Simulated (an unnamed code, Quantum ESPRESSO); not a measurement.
# Gate doping of Cl-CC-Cl chair, 1 layer, part 3 of 7

How rigid are the bands of Cl-CC-Cl chair, 1 layer under field-effect doping?

Quantum ESPRESSO 7.5; plane-wave DFT, PBE, GBRV ultrasoft pseudopotentials; geometry by the unnamed code with PAW datasets.

So far. Step 3 (SCF with pw.x: neutral sheet, no gate): The run needed 17 iterations to bring the estimated error under 1e-07 Ry.

## 6. Band structure: neutral sheet, no gate

A bands run reads the converged density and follows the path given under K_POINTS.

g0.bands.in

```
&control
  prefix = 'g0.bands'
  outdir = './out'
  pseudo_dir = './pseudo'
  calculation = 'bands'
  tefield = .true.
  dipfield = .true.
/
&system
  ibrav = 0
  nat = 4
  ntyp = 2
  ecutwfc = 40
  ecutrho = 200
  occupations = 'smearing'
  smearing = 'fd'
  degauss = 0.004
  edir = 3
  emaxpos = 0.210506
  eopreg = 0.01
  eamp = 0.0
  nbnd = 17
/
&electrons
  conv_thr = 1e-07
  mixing_beta = 0.4
  electron_maxstep = 120
  mixing_mode = 'local-TF'
/
ATOMIC_SPECIES
  Cl  35.4500  cl_pbe_v1.4.uspp.F.UPF
  C   12.0110  c_pbe_v1.2.uspp.F.UPF
CELL_PARAMETERS angstrom
  2.91236399479853 -0.00000000000000 -0.00000000000000
  -1.45618199739926 2.52218120456265 -0.00000000000000
  -0.00000000000000 -0.00000000000000 26.06666666670000
ATOMIC_POSITIONS crystal
  Cl  0.666666666667 0.333333333333 0.422980793916
  C   0.666666666667 0.333333333333 0.490235704282
  C   0.333333333333 0.666666666667 0.509764295302
  Cl  0.333333333333 0.666666666667 0.577019206500
K_POINTS crystal_b
4
  0.0000000000 0.0000000000 0.0000000000 14
  0.5000000000 0.0000000000 0.0000000000 14
  0.3333333333 0.3333333333 0.0000000000 14
  0.0000000000 0.0000000000 0.0000000000 1
```

Command:

```bash
$ cp -r out/g0.save out/g0.bands.save
$ cp out/g0.xml out/g0.bands.xml
$ OMP_NUM_THREADS=1 mpirun -n 4 pw.x -nk 4 -in g0.bands.in > g0.bands.out
```

Output:

```text
[banner, memory and clock lines left out]
Program PWSCF v.7.5 starts

          URL

     Presently no symmetry can be used with electric field

     Atomic positions and unit cell read from directory:
     ./out/g0.bands.save/

     G-vector sticks info

     bravais-lattice index     =            0
     lattice parameter (alat)  =       5.5036  a.u.
     unit-cell volume          =    1292.1235 (a.u.)^3
     number of atoms/cell      =            4
     number of atomic types    =            2
     number of electrons       =        22.00
     number of Kohn-Sham states=           17
     kinetic-energy cutoff     =      40.0000  Ry
     charge density cutoff     =     200.0000  Ry
     Exchange-correlation= SLA  PW   PBE  PBE
                           (   1   4   3   4   0   0   0)

     celldm(1)=   5.503570  celldm(2)=   0.000000  celldm(3)=   0.000000
     celldm(4)=   0.000000  celldm(5)=   0.000000  celldm(6)=   0.000000

     crystal axes: (cart. coord. in units of alat)
               a(1) = (   1.000000  -0.000000  -0.000000 )
               a(2) = (  -0.500000   0.866025  -0.000000 )
               a(3) = (  -0.000000  -0.000000   8.950346 )

     reciprocal axes: (cart. coord. in units 2 pi/alat)
               b(1) = (  1.000000  0.577350  0.000000 )
               b(2) = (  0.000000  1.154701  0.000000 )
               b(3) = (  0.000000  0.000000  0.111728 )

     PseudoPot. # 1 for Cl read from file:
     ./pseudo/cl_pbe_v1.4.uspp.F.UPF
     Pseudo is Ultrasoft + core correction, Zval =  7.0
     Generated by new atomic code, or converted to UPF format
     Using radial grid of  909 points,  6 beta functions with:
                l(1) =   0
                l(2) =   0
                l(3) =   1
                l(4) =   1
                l(5) =   2
                l(6) =   2
     Q(r) pseudized with  8 coefficients,  rinner =    1.300   1.300   1.300
                                                       1.300   1.300

     PseudoPot. # 2 for C  read from file:
     ./pseudo/c_pbe_v1.2.uspp.F.UPF
     Pseudo is Ultrasoft + core correction, Zval =  4.0
     Generated by new atomic code, or converted to UPF format
     Using radial grid of  721 points,  4 beta functions with:
                l(1) =   0
                l(2) =   0
                l(3) =   1
                l(4) =   1
     Q(r) pseudized with  8 coefficients,  rinner =    1.100   1.100   1.100

     atomic species   valence    mass     pseudopotential
     Cl                7.00    35.45000     Cl( 1.00)
     C                 4.00    12.01100     C ( 1.00)

     No symmetry found

   Cartesian axes

     site n.     atom                  positions (alat units)
         1        Cl     tau(   1) = (   0.5000000   0.2886751   3.7858246  )
         2        C      tau(   2) = (   0.5000000   0.2886751   4.3877794  )
         3        C      tau(   3) = (  -0.0000000   0.5773503   4.5625670  )
         4        Cl     tau(   4) = (  -0.0000000   0.5773503   5.1645218  )

     number of k points=    43  Fermi-Dirac smearing, width (Ry)=  0.0040
                       cart. coord. in units 2pi/alat
        k(    1) = (   0.0000000   0.0000000   0.0000000), wk =   0.0465116
        k(    2) = (   0.0357143   0.0206197   0.0000000), wk =   0.0465116
        k(    3) = (   0.0714286   0.0412393   0.0000000), wk =   0.0465116
        k(    4) = (   0.1071429   0.0618590   0.0000000), wk =   0.0465116
        k(    5) = (   0.1428571   0.0824786   0.0000000), wk =   0.0465116
        k(    6) = (   0.1785714   0.1030983   0.0000000), wk =   0.0465116
        k(    7) = (   0.2142857   0.1237179   0.0000000), wk =   0.0465116
        k(    8) = (   0.2500000   0.1443376   0.0000000), wk =   0.0465116
        k(    9) = (   0.2857143   0.1649572   0.0000000), wk =   0.0465116
        k(   10) = (   0.3214286   0.1855769   0.0000000), wk =   0.0465116
        k(   11) = (   0.3571429   0.2061965   0.0000000), wk =   0.0465116
        k(   12) = (   0.3928571   0.2268162   0.0000000), wk =   0.0465116
        k(   13) = (   0.4285714   0.2474358   0.0000000), wk =   0.0465116
        k(   14) = (   0.4642857   0.2680555   0.0000000), wk =   0.0465116
        k(   15) = (   0.5000000   0.2886751   0.0000000), wk =   0.0465116
        k(   16) = (   0.4880952   0.3092948   0.0000000), wk =   0.0465116
        k(   17) = (   0.4761905   0.3299144   0.0000000), wk =   0.0465116
        k(   18) = (   0.4642857   0.3505341   0.0000000), wk =   0.0465116
        k(   19) = (   0.4523810   0.3711537   0.0000000), wk =   0.0465116
        k(   20) = (   0.4404762   0.3917734   0.0000000), wk =   0.0465116
        k(   21) = (   0.4285714   0.4123930   0.0000000), wk =   0.0465116
        k(   22) = (   0.4166667   0.4330127   0.0000000), wk =   0.0465116
        k(   23) = (   0.4047619   0.4536324   0.0000000), wk =   0.0465116
        k(   24) = (   0.3928571   0.4742520   0.0000000), wk =   0.0465116
        k(   25) = (   0.3809524   0.4948717   0.0000000), wk =   0.0465116
        k(   26) = (   0.3690476   0.5154913   0.0000000), wk =   0.0465116
        k(   27) = (   0.3571429   0.5361110   0.0000000), wk =   0.0465116
        k(   28) = (   0.3452381   0.5567306   0.0000000), wk =   0.0465116
        k(   29) = (   0.3333333   0.5773503   0.0000000), wk =   0.0465116
        k(   30) = (   0.3095238   0.5361110   0.0000000), wk =   0.0465116
        k(   31) = (   0.2857143   0.4948717   0.0000000), wk =   0.0465116
        k(   32) = (   0.2619048   0.4536324   0.0000000), wk =   0.0465116
        k(   33) = (   0.2380952   0.4123930   0.0000000), wk =   0.0465116
        k(   34) = (   0.2142857   0.3711537   0.0000000), wk =   0.0465116
        k(   35) = (   0.1904762   0.3299144   0.0000000), wk =   0.0465116
        k(   36) = (   0.1666667   0.2886751   0.0000000), wk =   0.0465116
        k(   37) = (   0.1428571   0.2474358   0.0000000), wk =   0.0465116
        k(   38) = (   0.1190476   0.2061965   0.0000000), wk =   0.0465116
        k(   39) = (   0.0952381   0.1649572   0.0000000), wk =   0.0465116
        k(   40) = (   0.0714286   0.1237179   0.0000000), wk =   0.0465116
        k(   41) = (   0.0476190   0.0824786   0.0000000), wk =   0.0465116
        k(   42) = (   0.0238095   0.0412393   0.0000000), wk =   0.0465116
        k(   43) = (   0.0000000   0.0000000   0.0000000), wk =   0.0465116

     Dense  grid:    61901 G-vectors     FFT dimensions: (  25,  25, 225)

     Smooth grid:    44023 G-vectors     FFT dimensions: (  24,  24, 200)

     The potential is recalculated from file :
     ./out/g0.bands.save/charge-density

     negative rho (up, down):  2.979E-02 0.000E+00

[...]
-3.7210  -2.5235  -1.3876   1.4428   2.0035   2.9608   4.5199   4.6648
     4.8534

          k = 0.2857 0.1650 0.0000 (  5536 PWs)   bands (ev):

   -19.4927 -18.2878 -14.4978 -10.2669  -8.4659  -7.0087  -6.3771  -4.7868
    -4.2811  -2.6490  -1.5243   1.3184   2.2471   3.0253   4.9524   5.0550
     5.1948

          k = 0.3214 0.1856 0.0000 (  5514 PWs)   bands (ev):

   -19.2361 -18.1314 -14.2649 -10.6594  -8.5423  -7.2082  -6.5620  -5.1148
    -4.7803  -2.7660  -1.6496   1.2158   2.4923   3.0504   5.3644   5.4737
     5.4958

          k = 0.3571 0.2062 0.0000 (  5510 PWs)   bands (ev):

   -18.9766 -17.9922 -14.0264 -11.1154  -8.5260  -7.4088  -6.7192  -5.4269
    -5.1738  -2.8690  -1.7585   1.1416   2.7204   3.0482   5.4735   5.7450
     5.9912

          k = 0.3929 0.2268 0.0000 (  5496 PWs)   bands (ev):

   -18.7291 -17.8826 -13.7901 -11.5623  -8.4901  -7.5824  -6.8449  -5.7173
    -5.4513  -2.9535  -1.8470   1.0950   2.9105   3.0339   5.4133   5.9374
     6.3941

          k = 0.4286 0.2474 0.0000 (  5476 PWs)   bands (ev):

   -18.5139 -17.8121 -13.5662 -11.9553  -8.4669  -7.7138  -6.9365  -5.9201
    -5.6604  -3.0162  -1.9123   1.0704   3.0104   3.0544   5.3365   6.0723
     6.6572

          k = 0.4643 0.2681 0.0000 (  5460 PWs)   bands (ev):

   -18.3594 -17.7807 -13.3785 -12.2515  -8.4581  -7.7991  -6.9921  -6.0057
    -5.8194  -3.0547  -1.9523   1.0602   3.0032   3.1278   5.2884   6.1516
     6.8234

          k = 0.5000 0.2887 0.0000 (  5460 PWs)   bands (ev):

   -18.3012 -17.7743 -13.2943 -12.3731  -8.4559  -7.8300  -7.0108  -6.0109
    -5.8942  -3.0676  -1.9658   1.0577   3.0000   3.1514   5.2734   6.1777
     6.8865

          k = 0.4881 0.3093 0.0000 (  5470 PWs)   bands (ev):

   -18.2972 -17.7725 -13.2895 -12.3697  -8.4569  -7.8256  -7.0402  -6.0042
    -5.8954  -3.0961  -1.9973   1.1044   3.0050   3.1562   5.2848   6.1623
     6.9002

          k = 0.4762 0.3299 0.0000 (  5466 PWs)   bands (ev):

   -18.2853 -17.7673 -13.2752 -12.3595  -8.4611  -7.8125  -7.1241  -5.9844
    -5.8992  -3.1790  -2.0896   1.2412   3.0195   3.1709   5.3111   6.1261
     6.9393

          k = 0.4643 0.3505 0.0000 (  5456 PWs)   bands (ev):

   -18.2656 -17.7589 -13.2514 -12.3431  -8.4723  -7.7912  -7.2499  -5.9522
    -5.9057  -3.3097  -2.2367   1.4588   3.0428   3.1957   5.3296   6.0949
     6.9990

          k = 0.4524 0.3712 0.0000 (  5460 PWs)   bands (ev):

   -18.2386 -17.7478 -13.2184 -12.3215  -8.4982  -7.7625  -7.3983  -5.9153
    -5.9081  -3.4785  -2.4294   1.7436   3.0737   3.2318   5.3125   6.0946
     7.0755

          k = 0.4405 0.3918 0.0000 (  5472 PWs)   bands (ev):

   -18.2046 -17.7348 -13.1765 -12.2962  -8.5513  -7.7276  -7.5441  -5.9281
    -5.8527  -3.6741  -2.6577   2.0776   3.1109   3.2824   5.2484   6.1305
     7.1670

          k = 0.4286 0.4124 0.0000 (  5488 PWs)   bands (ev):

   -18.1645 -17.7209 -13.1259 -12.2692  -8.6453  -7.6883  -7.6610  -5.9444
    -5.7861  -3.8848  -2.9110   2.4365   3.1528   3.3569   5.1490   6.1832
     7.2732

          k = 0.4167 0.4330 0.0000 (  5494 PWs)   bands (ev):

   -18.1189 -17.7073 -13.0671 -12.2434  -8.7847  -7.7327  -7.6467  -5.9641
    -5.7084  -4.0994  -3.1794   2.7787   3.1977   3.4820   5.0322   6.2288
     7.3943

          k = 0.4048 0.4536 0.0000 (  5498 PWs)   bands (ev):

   -18.0689 -17.6952 -13.0005 -12.2224  -8.9571  -7.7612  -7.6061  -5.9866
    -5.6201  -4.3075  -3.4538   3.0361   3.2436   3.7107   4.9121   6.2502
     7.5307

          k = 0.3929 0.4743 0.0000 (  5506 PWs)   bands (ev):

   -18.0156 -17.6863 -12.9265 -12.2108  -9.1407  -7.7581  -7.5700  -6.0108
    -5.5215  -4.4997  -3.7256   3.1843   3.2881   4.0516   4.7989   6.2381
     7.6822

          k = 0.3810 0.4949 0.0000 (  5520 PWs)   bands (ev):

   -17.9605 -17.6824 -12.8456 -12.2140  -9.3146  -7.7353  -7.5427  -6.0343
    -5.4134  -4.6682  -3.9871   3.2706   3.3283   4.4406   4.6998   6.1891
     7.8482

          k = 0.3690 0.5155 0.0000 (  5528 PWs)   bands (ev):

   -17.9051 -17.6854 -12.7582 -12.2373  -9.4624  -7.7012  -7.5284  -6.0546
    -5.2971  -4.8065  -4.2306   3.3281   3.3615   4.6204   4.8260   6.1042
     8.0271

          k = 0.3571 0.5361 0.0000 (  5522 PWs)   bands (ev):

   -17.8511 -17.6973 -12.6644 -12.2851  -9.5729  -7.6617  -7.5298  -6.0691
    -5.1758  -4.9099  -4.4471   3.3677   3.3854   4.5640   5.1762   5.9875
     8.2155

          k = 0.3452 0.5567 0.0000 (  5526 PWs)   bands (ev):

   -17.8005 -17.7199 -12.5643 -12.3592  -9.6396  -7.6206  -7.5479  -6.0770
    -5.0606  -4.9747  -4.6209   3.3922   3.3988   4.5316   5.4672   5.8443
     8.4068

          k = 0.3333 0.5774 0.0000 (  5520 PWs)   bands (ev):

   -17.7561 -17.7542 -12.4583 -12.4575  -9.6614  -7.5811  -7.5801  -6.0793
    -4.9997  -4.9980  -4.7005   3.4010   3.4025   4.5216   5.6809   5.6811
     8.5444

          k = 0.3095 0.5361 0.0000 (  5522 PWs)   bands (ev):

   -17.8685 -17.6885 -12.7109 -12.2236  -9.5842  -7.6752  -7.5071  -6.0712
    -5.1191  -4.9256  -4.4859   3.3729   3.3819   4.5505   5.3198   5.8554
     8.3821

          k = 0.2857 0.4949 0.0000 (  5494 PWs)   bands (ev):

   -18.0430 -17.6656 -13.0028 -11.9548  -9.3841  -7.7873  -7.4328  -6.0326
    -5.1996  -4.7145  -4.1425   3.2824   3.3293   4.5777   4.9862   5.7621
     7.9744

          k = 0.2619 0.4536 0.0000 (  5500 PWs)   bands (ev):

   -18.2745 -17.6961 -13.3052 -11.6433  -9.1008  -7.9095  -7.3330  -5.9226
    -5.1759  -4.4099  -3.7632   3.1456   3.2313   4.3689   4.9269   5.5231
     7.4756

          k = 0.2381 0.4124 0.0000 (  5528 PWs)   bands (ev):

   -18.5503 -17.7812 -13.6071 -11.2848  -8.7585  -8.0414  -7.1871  -5.7043
    -5.0715  -4.0515  -3.3628   2.9879   3.0706   4.0034   5.0726   5.2164
     6.9111

          k = 0.2143 0.3712 0.0000 (  5523 PWs)   bands (ev):

   -18.8529 -17.9141 -13.9051 -10.8882  -8.3710  -8.1682  -6.9956  -5.3660
    -4.9063  -3.6693  -2.9522   2.8341   2.8454   3.6355   4.8828   5.2512
     6.2492

          k = 0.1905 0.3299 0.0000 (  5529 PWs)   bands (ev):

   -19.1641 -18.0816 -14.1958 -10.4868  -8.2459  -7.9511  -6.7775  -4.9179
    -4.6857  -3.2870  -2.5432   2.5724   2.7012   3.2920   4.5439   5.3457
     5.5997

          k = 0.1667 0.2887 0.0000 (  5517 PWs)   bands (ev):

   -19.4679 -18.2683 -14.4737 -10.1531  -8.1937  -7.5214  -6.5534  -4.4054
    -4.3819  -2.9236  -2.1488   2.2778   2.5978   2.9767   4.2100   5.0232
     5.0835

          k = 0.1429 0.2474 0.0000 (  5521 PWs)   bands (ev):

   -19.7513 -18.4590 -14.7315  -9.9726  -7.9235  -7.1271  -6.3211  -4.0617
    -3.7865  -2.5923  -1.7821   1.9860   2.5263   2.6845   3.8884   4.5236
     4.6417

          k = 0.1190 0.2062 0.0000 (  5565 PWs)   bands (ev):

   -20.0043 -18.6403 -14.9620  -9.9462  -7.4399  -6.8345  -6.0475  -3.6614
    -3.1698  -2.2949  -1.4553   1.7158   2.4029   2.4845   3.5914   4.1008
     4.2391

          k = 0.0952 0.1650 0.0000 (  5587 PWs)   bands (ev):

   -20.2195 -18.8016 -15.1590 -10.0007  -6.8314  -6.6700  -5.7299  -3.2229
    -2.6046  -1.9987  -1.1794   1.4792   2.1091   2.4627   3.3397   3.7529
     3.9021

          k = 0.0714 0.1237 0.0000 (  5587 PWs)   bands (ev):

   -20.3917 -18.9348 -15.3172 -10.0776  -6.5927  -6.1873  -5.4257  -2.7774
    -2.2287  -1.6096  -0.9631   1.2817   1.7773   2.4404   3.1596   3.4787
     3.6358

          k = 0.0476 0.0825 0.0000 (  5597 PWs)   bands (ev):

   -20.5171 -19.0338 -15.4329 -10.1462  -6.5596  -5.5930  -5.1864  -2.3736
    -2.0571  -1.1653  -0.8126   1.1144   1.4266   2.3963   3.0695   3.2784
     3.3365

          k = 0.0238 0.0412 0.0000 (  5613 PWs)   bands (ev):

   -20.5932 -19.0948 -15.5033 -10.1919  -6.5471  -5.1532  -5.0370  -2.0800
    -1.9878  -0.8281  -0.7282   0.9370   1.1917   2.3422   3.0495   3.1208
     3.1538

          k = 0.0000 0.0000 0.0000 (  5607 PWs)   bands (ev):

   -20.6188 -19.1154 -15.5269 -10.2078  -6.5441  -4.9865  -4.9865  -1.9704
    -1.9704  -0.7023  -0.7023   0.8354   1.1312   2.3174   3.0528   3.0528
     3.1092

     XML data file, pseudopotentials, collected wavefunctions

[key lines of the parts left out:]
Dipole field         -0.0000 Ry au,
```

Hardware: 4 MPI ranks of Arm Neoverse V2, shared host.

Numbers from this step:

| Item | Value |
| --- | --- |
| valence top, on the run's zero | -0.7023 eV |
| conduction bottom, on the run's zero | 0.8354 eV |

Band numbers count within the set of bands kept for display. The electronic bands at the labelled points (eV, zero at the highest filled level of the SCF mesh; v1 is the highest filled band, c1 the lowest empty one):

```csv
point,v4,v3,v2,v1,c1,c2,c3,c4
Γ,-1.27,-1.27,0.00,0.00,1.54,1.83,3.02,3.75
halfway,-3.71,-3.02,-1.82,-0.69,2.14,2.70,3.66,5.22
M,-5.31,-5.19,-2.37,-1.26,1.76,3.70,3.85,5.97
halfway,-5.26,-5.01,-3.40,-2.48,3.48,3.90,4.18,5.73
K,-5.38,-4.30,-4.30,-4.00,4.10,4.10,5.22,6.38
halfway,-3.70,-3.68,-2.22,-1.45,2.98,3.30,3.68,4.91
Γ,-1.27,-1.27,0.00,0.00,1.54,1.83,3.02,3.75
```

Along this path the valence top lies at Γ and the conduction bottom at Γ.

[end of part 3 of 7]

[Logs are printed without paths, hosts, clocks, repeated set-up lines and the standing remarks that a program may print on its own settings, such as how far it seeks lower states.]

[Hosts, paths, dates, database ids (printed as entryN), source tags and the programs' standing remarks are cut or masked in the printed files.]

[Maps of the electrostatic potential energy from the unnamed code leave out the sawtooth potential of an applied field or a dipole correction, so their vacuum need not be flat; planar profiles and work functions include it.]
